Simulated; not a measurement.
# Which metal contacts 2H-MoTe2? The Schottky-Mott estimate

If a metal and one layer of 2H-MoTe2 lined up by their vacuum levels alone, the barrier for electrons would be the work function less the affinity, and that for holes the ionisation energy less the work function. What does that give for common contact metals?

How it was computed: unnamed code, plane waves with PAW datasets (the program's set soft_2), PBE. Layers: cell and atoms relaxed with a dispersion term, band edges read against the vacuum level. Here the gap is 1.19 eV, the ionisation energy 4.83 eV and the affinity 3.64 eV. Metals: relaxed slabs of 7 layers at the tabulated experimental lattice constant, Fermi-Dirac smearing of 0.1 eV, Ni with spin. Labels allow 0.1 eV either way.

What came out:

| metal | work function (eV) | barrier for electrons (eV) | barrier for holes (eV) | by the rule |
| --- | --- | --- | --- | --- |
| Sc(0001) | 3.59 | −0.05 | 1.24 | at the conduction edge |
| Al(111) | 4.03 | 0.39 | 0.80 | favours electrons |
| Hf(0001) | 4.33 | 0.69 | 0.50 | mid-gap |
| Ti(0001) | 4.37 | 0.73 | 0.46 | favours holes |
| Ag(111) | 4.49 | 0.85 | 0.34 | favours holes |
| Mo(110) | 4.56 | 0.92 | 0.27 | favours holes |
| Cu(111) | 4.82 | 1.18 | 0.01 | at the valence edge |
| W(110) | 4.84 | 1.20 | −0.01 | at the valence edge |
| Ru(0001) | 5.01 | 1.37 | −0.18 | no barrier for holes |
| Ni(111) | 5.06 | 1.42 | −0.23 | no barrier for holes |
| Pd(111) | 5.24 | 1.60 | −0.41 | no barrier for holes |
| Au(111) | 5.27 | 1.63 | −0.44 | no barrier for holes |
| Pt(111) | 5.71 | 2.07 | −0.88 | no barrier for holes |

**Answer.** By the rule the Fermi level lies over the conduction edge for 1, inside the gap for 6 and under the valence edge for 6 of the 13 metals. The middle of the gap lies 4.24 eV under the vacuum level: metals with a smaller work function favour electrons, those with a larger one holes. Worked for Cu(111): 4.82 − 3.64 = 1.18 eV and 4.83 − 4.82 = 0.01 eV, which add up to the gap, 1.19 eV.

**Limits.** This is the limit without any interaction. A real contact lowers the metal's work function by compressing its electron tail, moves charge and can pin the Fermi level, so barriers at bonded contacts depend far less on the metal; van der Waals contacts come nearer to the rule. The layer is built from a prototype, and its stability was not tested. PBE gaps usually lie under quasiparticle gaps, which makes the two barriers together too small, and a missing barrier can be an artefact of that. Spin-orbit coupling is left out; in such layers it splits the valence bands and can move the edges by a tenth of an eV or more. The table is a selection: not every member that was run is listed.

Wall times in the study that this comes from, which may hold more runs than are used here, on shared hosts:

| run | level | formula | atoms | k-mesh | cutoff | hardware | runs | wall time |
| --- | --- | --- | --- | --- | --- | --- | --- | --- |
| cell relaxation | PBE-D4 | Te2Mo | 3 | 12×12×1 | 420 eV | 2 threads of Arm Neoverse N1 | 1 | 96 s |
| SCF, bands and DOS | PBE-D4 | Te2Mo | 3 | 18×18×1 | 420 eV | 2 threads of Arm Neoverse N1 | 2 | 50 to 56 s each |
| SCF and bands | PBE-D4 | Te2Mo | 3 | 18×18×1 | 420 eV | 2 threads of Arm Neoverse N1 | 4 | 38 to 41 s each |
| SCF | PBE | Sc | 7 | 14×14×1 | 420 eV to 1350 eV | 2 threads of Intel Xeon 6975P-C (Granite Rapids) | 3 | 40 s to 3.2 min each |
| SCF | LDA | Sc | 7 | 14×14×1 | 420 eV to 1061.2 eV | 2 threads of Intel Xeon 6975P-C (Granite Rapids) | 2 | 42 s to 3.1 min each |
| SCF | PBEsol | Sc | 7 | 14×14×1 | 420 eV | 2 threads of Intel Xeon 6975P-C (Granite Rapids) | 1 | 42 s |
| SCF | RPBE | Sc | 7 | 14×14×1 | 420 eV | 2 threads of Intel Xeon 6975P-C (Granite Rapids) | 1 | 43 s |
| SCF | r2SCAN | Sc | 7 | 14×14×1 | 500 eV | 2 threads of Intel Xeon 6975P-C (Granite Rapids) | 1 | 67 s |
| relaxation of atoms | PBE | Sc | 7 | 14×14×1 | 420 eV | 2 threads of Intel Xeon 6975P-C (Granite Rapids) | 1 | 50 s |
| SCF | PBE | Al | 7 | 16×16×1 | 420 eV to 570 eV | 2 threads of Arm Neoverse V2 | 3 | 8.6 to 12 s each |
| SCF | LDA | Al | 7 | 16×16×1 | 420 eV to 598.7 eV | 2 threads of Arm Neoverse V2 | 2 | 8.1 to 12 s each |
| SCF | PBEsol | Al | 7 | 16×16×1 | 420 eV | 2 threads of Arm Neoverse V2 | 1 | 7.6 s |
| SCF | RPBE | Al | 7 | 16×16×1 | 420 eV | 2 threads of Arm Neoverse V2 | 1 | 7.6 s |
| SCF | r2SCAN | Al | 7 | 16×16×1 | 500 eV | 2 threads of Arm Neoverse V2 | 1 | 16 s |
| relaxation of atoms | PBE | Al | 7 | 16×16×1 | 420 eV | 2 threads of Arm Neoverse V2 | 1 | 13 s |
| SCF | PBE | Hf | 7 | 15×15×1 | 420 eV to 1230 eV | 4 threads of Intel Xeon 6975P-C (Granite Rapids) | 3 | 51 s to 2.9 min each |
| SCF | LDA | Hf | 7 | 15×15×1 | 420 eV to 789.1 eV | 4 threads of Intel Xeon 6975P-C (Granite Rapids) | 2 | 45 to 48 s each |
| SCF | PBEsol | Hf | 7 | 15×15×1 | 420 eV | 4 threads of Intel Xeon 6975P-C (Granite Rapids) | 1 | 49 s |
| SCF | RPBE | Hf | 7 | 15×15×1 | 420 eV | 4 threads of Intel Xeon 6975P-C (Granite Rapids) | 1 | 49 s |
| SCF | r2SCAN | Hf | 7 | 15×15×1 | 500 eV | 4 threads of Intel Xeon 6975P-C (Granite Rapids) | 1 | 85 s |
| relaxation of atoms | PBE | Hf | 7 | 15×15×1 | 420 eV | 4 threads of Intel Xeon 6975P-C (Granite Rapids) | 1 | 2.8 min |
| SCF | PBE, spin-orbit | Hf | 7 | 15×15×1 | 420 eV | 4 threads of Intel Xeon 6975P-C (Granite Rapids) | 1 | 5.3 min |
| SCF | PBE | Ti | 7 | 16×16×1 | 420 eV to 1230 eV | 2 threads of Arm Neoverse N1 | 3 | 63 s to 7.6 min each |
| SCF | LDA | Ti | 7 | 16×16×1 | 420 eV to 1142.9 eV | 2 threads of Arm Neoverse N1 | 2 | 63 s to 6.5 min each |
| SCF | PBEsol | Ti | 7 | 16×16×1 | 420 eV | 2 threads of Arm Neoverse N1 | 1 | 62 s |
| SCF | RPBE | Ti | 7 | 16×16×1 | 420 eV | 2 threads of Arm Neoverse N1 | 1 | 60 s |
| SCF | r2SCAN | Ti | 7 | 16×16×1 | 500 eV | 2 threads of Arm Neoverse N1 | 1 | 2.1 min |
| relaxation of atoms | PBE | Ti | 7 | 16×16×1 | 420 eV | 2 threads of Arm Neoverse N1 | 1 | 3.1 min |
| SCF | PBE | various | 7 | 16×16×1 to 18×18×1 | 420 eV to 1800 eV | 4 threads of Arm Neoverse N1 | 24 | 37 s to 23 min each |
| SCF | LDA | various | 7 | 16×16×1 to 18×18×1 | 420 eV to 1251.7 eV | 4 threads of Arm Neoverse N1 | 16 | 36 s to 5.9 min each |
| SCF | PBEsol | various | 7 | 16×16×1 to 18×18×1 | 420 eV | 4 threads of Arm Neoverse N1 | 8 | 37 s to 1.7 min each |
| SCF | RPBE | various | 7 | 16×16×1 to 18×18×1 | 420 eV | 4 threads of Arm Neoverse N1 | 8 | 36 s to 1.7 min each |
| SCF | r2SCAN | various | 7 | 16×16×1 to 18×18×1 | 500 eV | 4 threads of Arm Neoverse N1 | 8 | 73 s to 3.1 min each |
| relaxation of atoms | PBE | various | 7 | 16×16×1 to 18×18×1 | 420 eV | 4 threads of Arm Neoverse N1 | 8 | 82 s to 4.4 min each |
| SCF | PBE, spin-orbit | various | 7 | 16×16×1 to 17×17×1 | 420 eV | 4 threads of Arm Neoverse N1 | 7 | 4.8 to 13 min each |
| SCF | PBE, spin-polarised | Ni | 7 | 19×19×1 | 420 eV to 1400 eV | 4 threads of Arm Neoverse N1 | 2 | 2.9 to 15 min each |
| SCF | LDA, spin-polarised | Ni | 7 | 19×19×1 | 420 eV to 1333.4 eV | 4 threads of Arm Neoverse N1 | 2 | 3.7 to 14 min each |
| SCF | PBEsol, spin-polarised | Ni | 7 | 19×19×1 | 420 eV | 4 threads of Arm Neoverse N1 | 1 | 2.9 min |
| SCF | RPBE, spin-polarised | Ni | 7 | 19×19×1 | 420 eV | 4 threads of Arm Neoverse N1 | 1 | 2.8 min |
| SCF | r2SCAN, spin-polarised | Ni | 7 | 19×19×1 | 500 eV | 4 threads of Arm Neoverse N1 | 1 | 34 min |
| relaxation of atoms | PBE, spin-polarised | Ni | 7 | 19×19×1 | 420 eV | 4 threads of Arm Neoverse N1 | 1 | 4.9 min |
